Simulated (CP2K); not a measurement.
Consider phenolate at its PBE geometry (Å).

```xyz
12

O     2.5675    0.9390    0.2137
C     1.3684    0.4969    0.1136
C     0.3092    1.2372   -0.5455
C    -0.9932    0.7559   -0.6463
C    -1.3613   -0.4935   -0.1115
C    -0.3633   -1.2480    0.5346
C     0.9457   -0.7851    0.6470
H     0.5770    2.2098   -0.9671
H    -1.7488    1.3648   -1.1557
H    -2.3850   -0.8632   -0.1926
H    -0.6216   -2.2255    0.9579
H     1.7054   -1.3884    1.1519
```

Method: CP2K XAS_TDP, all-electron GAPW, PBEh(45%), aug-cc-pVDZ, TDA, GW2X-corrected core level, no relativity.

Predict the bright core excitations at the O K edge.

Leading lines: O1 531.64 eV. The leading line of an atom is its first one with 35 % of the strongest within 2.5 eV of its lowest line over the strength cut. Core ionisation energies at this level: O1 529.97 eV.

The first six lines of each atom with a strength over 0.0015:

```
            atom  energy (eV)  states  strength, one atom  above the computed threshold
O1 (bonded to C)       531.64       1              0.0251                           yes
                       534.62       1              0.0027                           yes
                       534.63       1              0.0031                           yes
                       535.01       1              0.0019                           yes
                       537.09       1              0.0075                           yes
                       537.64       1              0.0050                           yes
```

Lines are vertical, at one geometry, with no vibrational structure. GW2X ionisation energies and lines can be off by 1 to 2 eV either way, and a good line position may hide errors that cancel. These values hold no scalar relativity, about 0.4 eV for O 1s. Rydberg lines, and the discretised continuum above threshold, depend on the basis and the box. The ion (charge -1) is isolated, with no counter-ion or solvent. In an isolated anion many lines lie above the ionisation threshold and are held only by the finite basis.

Cost of the run (CP2K, core-level spectrum, PBEh(45%), all-electron, C6H5O, 12 atoms, charge -1, basis aug-cc-pVDZ): 27 s of wall time on 2 threads of Arm Neoverse V1, shared host.

[Banner, clock and machine lines of the logs are left out without a mark of their own.]

[Logs are printed without paths, hosts, clocks, repeated set-up lines and the standing remarks that a program may print on its own settings, such as how far it seeks lower states.]

[Hosts, paths, dates, database ids (printed as entryN), source tags and the programs' standing remarks are cut or masked in the printed files.]
